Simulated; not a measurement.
# InP monolayer: modes against uniaxial strain along a, the zigzag direction, with the width clamped, part 3 of 3

Aim: how do the optical modes of InP monolayer shift and split under this strain?

DFT PBE, scalar-relativistic, plane waves, PAW; PAW set soft_1.

So far, highest optical mode at the zone centre (no LO-TO term) (cm⁻¹): step 4 (modes at rest) 333; step 6 (strain 5 %) 310.

### 7. A member of the series: uniaxial strain of -3 % along a, the zigzag direction, with the width clamped

The cell takes a uniaxial strain of -3 % along a, the zigzag direction, with the width clamped. The cell is held, and the atoms relax in it.

Input file input.yaml:

```yaml
crystal:
  lattice:
    - [4.0958058668, 0.0, 0.0]
    - [-2.0479029334, 3.6567751851, 0.0]
    - [0.0, 0.0, 24.8]
  atoms:
    - { symbol: In, position: [0.334642064, 0.6692841281, 0.4138853925] }
    - { symbol: P, position: [0.665357936, 0.3307158719, 0.3925662204] }
  periodic: [true, true, false]
kpoints:
  mp_grid: { grid: [9, 9, 1] }
hamiltonian:
  xc: pbe
  pseudopotentials: { kind: paw, paw: { folder: soft_1 } }
scf:
  occupations: { method: gaussian, width: 0.02 }
output:
  forces: true
  stress: true
  eigenvalues: true
relax:
  adjacent_minimum: "off"
  f_tol: 0.001
  max_steps: 60
```

Started as:

```
$ dft run input.yaml --threads 4 --pin off --max-ram 16384MiB --backend cpu --events-out ev --progress --plain --runs-dir out
```

Numbers of over 12 decimals in the logs are rounded to 6 here.

Log:

```text
[...]
Crystal: 2 atoms, lattice volume = 371.441 Å³
Basis set: ecut = 420 eV, 7153 PW (Γ), exchange–correlation on 60×60×360 points (8 copies of the dense FFT grid, shifted against one another)
Bands: 13, of which v1, the nominal top of the filled ones, is band 9 counted from 1 (8 counted from 0)
Symmetry: 2 space group operations
[...]
° read free of the cell's end (the report's vacuum.weakly_bound_levels)
--- Relaxed structure (4 steps of the walk, 4 accepted, 0 SCFs on fresh bases) ---
  F+E_penalty+E_count = -6353.18460256 eV   max|allowed force component| = 2.159e-5 eV/Å
  cell:  # Å, volume = 371.4405 Å³
    - [4.0958058668, 0.0, 0.0]
    - [-2.0479029334, 3.6567751851, 0.0]
    - [0.0, 0.0, 24.8]
  atoms:
    - { symbol: In, position: [0.335327, 0.670655, 0.414298] }
    - { symbol: P, position: [0.664673, 0.329345, 0.392154] }
[key lines of the parts left out:]
SCF converged after 5 iterations
Free energy (F): -6353.184603 eV
Fermi energy:    -4.431973 eV
P = ½ c Tr σ = 1.0242 N/m
```

It took 13 s on 4 threads of Arm Neoverse V2, shared host; peak memory 0.63 GiB.

Step by step:

```tsv
step	energy less that of the first step (eV)	largest force component (eV/Å)
1	0.0000	0.1111
2	-0.0009	0.0152
3	-0.0009	0.0014
4	-0.0009	0.0000
```

Forces are held to the 2 operations that the run works with; a distortion that breaks them can't arise in this run.

The atoms that moved most (Å):

```tsv
atom	dx	dy	dz	length
In1	0.000	0.005	0.010	0.011
P2	0.000	-0.005	-0.010	0.011
```

Final coordinates:

```cif
data_structure
_symmetry_space_group_name_H-M 'P 1'
_symmetry_Int_Tables_number 1
_cell_length_a 4.0958
_cell_length_b 4.1912
_cell_length_c 24.8000
_cell_angle_alpha 90.000
_cell_angle_beta 90.000
_cell_angle_gamma 119.250
_cell_volume 371.44
loop_
_atom_site_label
_atom_site_type_symbol
_atom_site_fract_x
_atom_site_fract_y
_atom_site_fract_z
_atom_site_occupancy
In1 In 0.33533 0.67065 0.41430 1
P2 P 0.66467 0.32935 0.39215 1
```

This step gave:

| Property | Result |
| --- | --- |
| gap on the k-mesh | 1.309 eV |
| area per atom | 7.489 Å² |

The largest force component left is 0.022 meV/Å.

### 8. Zone-centre modes of the member: uniaxial strain of -3 % along a, the zigzag direction, with the width clamped

The zone-centre modes follow for uniaxial strain of -3 % along a, the zigzag direction, with the width clamped.

input.yaml, the sections that differ from step 7:

```yaml
crystal:
  lattice:
    - [4.0958058668, 0.0, 0.0]
    - [-2.0479029334, 3.6567751851, 0.0]
    - [0.0, 0.0, 24.8]
  atoms:
    - { symbol: In, position: [0.3353274064, 0.6706548128, 0.4142979084] }
    - { symbol: P, position: [0.6646725936, 0.3293451872, 0.3921537045] }
  periodic: [true, true, false]
scf:
  occupations: { method: fixed }
output:
  eigenvalues: true
phonons:
  method: dfpt
# kpoints, hamiltonian: as in step 7
# relax: removed
```

Log:

```text
[...]
Crystal: 2 atoms, lattice volume = 371.441 Å³
Basis set: ecut = 420 eV, 7153 PW (Γ), exchange–correlation on 60×60×360 points (8 copies of the dense FFT grid, shifted against one another)
Bands: 13, of which v1, the nominal top of the filled ones, is band 9 counted from 1 (8 counted from 0)
Symmetry: 2 space group operations
k-points: 25 of 81 (time reversal used)
[...]
k-point 2: bands = [... 5 lower, -14.8694, -8.1580, -6.4521, -5.7221, -2.4984, -1.4241 (-1.4241°), -0.1504, 0.3132]
  k-point 24: bands = [... 5 lower, -14.1087, -9.5765, -7.2655, -5.7084, -2.5794, -0.5252 (-0.5252°), -0.0121, 0.9045]
  ° read free of the cell's end (the report's vacuum.weakly_bound_levels)
[...]
ASR residual: 1.177e-4 → 0.000e0 eV/Å²; symmetrization residual: 7.963e-6 eV/Å²
  ASR residual per site (eV/Å²): 1.18e-4 7.68e-5
  Γ frequencies (cm⁻¹): 0.00 0.00 0.00 143.26 346.13 347.66
[...]
[key lines of the parts left out:]
SCF converged after 11 iterations
Free energy (F): -6353.184603 eV
Fermi energy:    -5.086586 eV
```

It took 20 s on 4 threads; peak memory 0.96 GiB.

Numbers from this step:

```yaml
sum_rule_residual_before_enforcement: 1.18e-4 eV/Å²
highest_optical_mode_at_the_zone_centre_no_lo_to_term: 347.7 cm⁻¹
lowest_optical_zone_centre_mode: 143.3 cm⁻¹
```

Without the LO-TO term. Patterns of degenerate modes are one choice out of their space. Modes at Γ, with each element's share of the kinetic energy:

```tsv
mode	frequency (cm⁻¹)	symmetry	In %	P %
1	0.0	acoustic	79	21
2	0.0	acoustic	79	21
3	0.0	acoustic	79	21
4	143.3	A'	21	79
5	346.1	A''	21	79
6	347.7	A'	21	79
```

The lowest optical mode is real, 143 cm⁻¹, and the highest lies at 347.7 cm⁻¹.

Between step 4 and this run (strain -3 %) the value for the highest optical mode at the zone centre (no LO-TO term) moves from 333 cm⁻¹ to 348 cm⁻¹ (+4 %).

### 9. The series together

The members are set side by side, also those not shown above.

Energies are extrapolated to zero smearing, and E0 is that at rest; the cell is clamped and the atoms are relaxed. State of the crystal along the series:

```tsv
strain (%)	E - E0 (meV/atom)	gap on mesh (eV)
-3	10.39	1.309
-2	4.586	1.272
-1	1.137	1.155
0	0	1.036
1	1.118	0.9174
2	4.43	0.7996
3	9.86	0.684
4	17.33	0.573
5	26.74	0.4646
```

Optical modes are counted from below at rest and tracked from member to member by their patterns, and modes that stay within 0.3 cm⁻¹ of each other stand once; labels, where given, are those at rest, then, where named, those of the strained cell; the cell is clamped and the atoms are relaxed. Optical modes along the series:

```tsv
strain (%)	optical mode 1 A1 to A' (cm⁻¹)	optical mode 2 E to A'' single part (cm⁻¹)	optical mode 3 E to A' single part (cm⁻¹)
-3	143.3	346.1	347.7
-2	138.5	342.6	343
-1	134	338.4	338.3
0	129.9	333.5	333.5
1	126.1	327.9	328.6
2	122.7	321.6	323.8
3	119.8	314.6	319.1
4	117.7	307	314.2
5	115.8	298.9	309.5
```

Value and slope at zero strain of a cubic (a lower polynomial where under five rows exist) through the rows within 2 % of rest. Slopes at rest:

```tsv
mode	frequency (cm⁻¹)	shift per percent of strain (cm⁻¹)
optical mode 1 A1 to A'	129.9	-3.98
optical mode 2 E to A'' single part	333.5	-5.27
optical mode 3 E to A' single part	333.5	-4.81
```

### 10. Outcome

| Item | Value |
| --- | --- |
| members | 9 |
| highest optical mode at the zone centre (no LO-TO term), at rest | 333.5 cm⁻¹ |
| optical mode 1 A1 to A', shift per percent | -3.98 cm⁻¹ |
| optical mode 2 E to A'' single part, shift per percent | -5.27 cm⁻¹ |
| optical mode 3 E to A' single part, shift per percent | -4.81 cm⁻¹ |

The strain lowers the symmetry: the level at 333.5 cm⁻¹ splits, into 298.9 and 309.5 cm⁻¹ at +5 %. The fastest shift in the table of slopes is -5.3 cm⁻¹ for each percent (optical mode 2 E to A'' single part). The width is clamped, so the contraction across the strain that a free sheet shows is left out. These are harmonic frequencies at zero temperature: anharmonic shifts, linewidths and thermal expansion are left out. The starting cell was built on a prototype and not taken from a measurement. Only the zone centre was solved, so an instability at another wavevector cannot show here. In a sheet the LO-TO splitting vanishes at the zone centre, so no such term is missing here.

[Logs are printed without paths, hosts, clocks, repeated set-up lines and the standing remarks that a program may print on its own settings, such as how far it seeks lower states.]

[Hosts, paths, dates, database ids (printed as entryN), source tags and the programs' standing remarks are cut or masked in the printed files.]
